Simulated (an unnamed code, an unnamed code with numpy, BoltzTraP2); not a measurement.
# CsTlI2 (invented, alpha-NaFeO2 type): deformation potentials from strained cells, part 2 of 2

Wanted: volume and shear deformation potentials of CsTlI2 (invented, alpha-NaFeO2 type), with elastic constants from the same runs. The cell was relaxed beforehand at this level; its volume lies 3.3 % under that of the starting entry.

unnamed code; DFT PBE, scalar-relativistic, plane waves, PAW.

So far. Step 5 (Strained cell: uniform, -0.5 %): The pressure is 0.16 GPa.

## (9) Strained cell: along z, -0.5 % (continued)

From the run's Fermi level; bands 1 to 28 are filled. Levels at the listed points:

```
     k1       k2      k3  band 26 (eV)  band 27 (eV)  band 28 (eV)  band 29 (eV)  band 30 (eV)  band 31 (eV)
    0.5      0.5     0.5         -1.97         -1.97        -1.624         1.545         2.748         2.748
      0        0     0.5        -1.992        -1.957        -1.566         2.181         3.179         3.212
      0      0.5       0        -1.992        -1.957        -1.566         2.181         3.179         3.212
    0.5        0       0        -1.992        -1.957        -1.566         2.181         3.179         3.212
-0.2363      0.5  0.2363        -1.983        -1.982        -1.519         2.657         2.768         3.178
-0.2363   0.2363     0.5        -1.983        -1.982        -1.519         2.657         2.768         3.178
    0.5  -0.2363  0.2363        -1.983        -1.982        -1.519         2.657         2.768         3.178
```

## (10) Deformation potentials

Levels of different cells share no zero. Differences between bands need none; single edges are taken against a deep semicore band.

This step: DFT PBE, scalar-relativistic, plane waves, PAW (unnamed code with numpy post-processing).

Numbers from this step:

```yaml
modulus_for_uniform_scaling_voigt: 10.7 GPa
conduction_volume_potential: -1.672 eV, from the deepest semicore band
valence_volume_potential: -2.227 eV, from the deepest semicore band
longitudinal_constants: 16.6, 16.6, 14.6 GPa, along x, y and z of the run's Cartesian frame, ions relaxed
effective_acoustic_potentials: 1.65, 2.26 eV, electrons and holes, as the scattering model takes them: the volume part, with a shear part where a uniaxial potential or b and d were obtained; below cubic symmetry the r.m.s. over the strain directions that were run, each counted once
bulk_modulus: 10.7 GPa
volume_deformation_potential_of_the_gap: 0.554 eV, dE_gap/dlnV
pressure_coefficient_of_the_gap: -46.9 meV/GPa
```

Central differences at +-0.005; hydro per unit volume strain; mean over a degenerate set; potential at the nuclei: smooth potential under a Gaussian of 0.2 Å, mean over atoms; neither reference gives absolute potentials. Deformation, by row:

```
strain        band               point  kx (Å⁻¹)  ky (Å⁻¹)  kz (Å⁻¹)  dE/d(strain), from the electrostatic potential at the nuclei (eV)  the same from the deepest semicore band (eV)  lowest branch less the mean (eV)  highest branch less the mean (eV)
 hydro  conduction                   T         0         0    -0.363                                                                  -                                        -1.672                                 -                                  -
 hydro  conduction                   L         0     0.686    -0.121                                                                  -                                        -1.936                                 -                                  -
 hydro     valence  (-0.76,-0.5,-0.24)     0.313     0.543     0.363                                                                  -                                        -2.227                                 -                                  -
    xx  conduction                   T         0         0    -0.363                                                                  -                                        -2.301                                 -                                  -
    xx  conduction                   L         0     0.686    -0.121                                                                  -                                        -4.191                                 -                                  -
    xx  conduction                   L     0.594    -0.343    -0.121                                                                  -                                        -1.314                                 -                                  -
    xx     valence  (-0.76,-0.5,-0.24)     0.313     0.543     0.363                                                                  -                                        -2.529                                 -                                  -
    xx     valence  (-0.76,-0.5,-0.24)     0.626         0    -0.363                                                                  -                                         -1.72                                 -                                  -
    zz  conduction                   T         0         0    -0.363                                                                  -                                        -0.424                                 -                                  -
    zz  conduction                   L         0     0.686    -0.121                                                                  -                                        -1.295                                 -                                  -
    zz     valence  (-0.76,-0.5,-0.24)     0.313     0.543     0.363                                                                  -                                        -2.236                                 -                                  -
```

One per cent more volume, by uniform scaling, moves the gap of 3.07 eV by +6 meV.

## (11) Results

| Item | Value |
| --- | --- |
| modulus for uniform scaling (Voigt) | 10.7 GPa |
| conduction volume potential | -1.672 eV, from the deepest semicore band |
| valence volume potential | -2.227 eV, from the deepest semicore band |
| longitudinal constants | 16.6, 16.6, 14.6 GPa, along x, y and z of the run's Cartesian frame, ions relaxed |
| effective acoustic potentials | 1.65, 2.26 eV, electrons and holes, as the scattering model takes them: the volume part, with a shear part where a uniaxial potential or b and d were obtained; below cubic symmetry the r.m.s. over the strain directions that were run, each counted once |
| bulk modulus | 10.7 GPa |
| volume deformation potential of the gap | 0.554 eV, dE_gap/dlnV |
| pressure coefficient of the gap | -46.9 meV/GPa |

**Reading.** The gap changes by 0.55 eV per unit of uniform volume strain, and by -47 meV per GPa of hydrostatic pressure. Uniform shrinking of the cell narrows the gap. Pressure strains the axes unevenly, so the pressure coefficient follows from the strain along each axis and is not the volume potential over the bulk modulus. Differences between bands need no reference. Shifts of a single edge depend on the reference, and the one used here is not absolute. Spin–orbit coupling is left out, which can shift and split bands of the heavier elements. The structure was built on a prototype and is not known to exist; its stability against other structures was not tested. Below cubic symmetry pressure strains the axes unequally, so the pressure coefficient is built from the potentials along the axes and differs from −a/B.

Run time: 9.1 s on 2 threads of Intel Xeon Platinum 8488C (Sapphire Rapids), shared host (unnamed code, relaxation of atoms and states at listed k-points, PBE, CsTlI2, 4 atoms, k-mesh 6×6×6, cutoff 420 eV).

[Launcher and loader lines and one remark on files are left out of these logs.]

[Logs are printed without paths, hosts, clocks, repeated set-up lines and the standing remarks that a program may print on its own settings, such as how far it seeks lower states.]

[Hosts, paths, dates, database ids (printed as entryN), source tags and the programs' standing remarks are cut or masked in the printed files.]
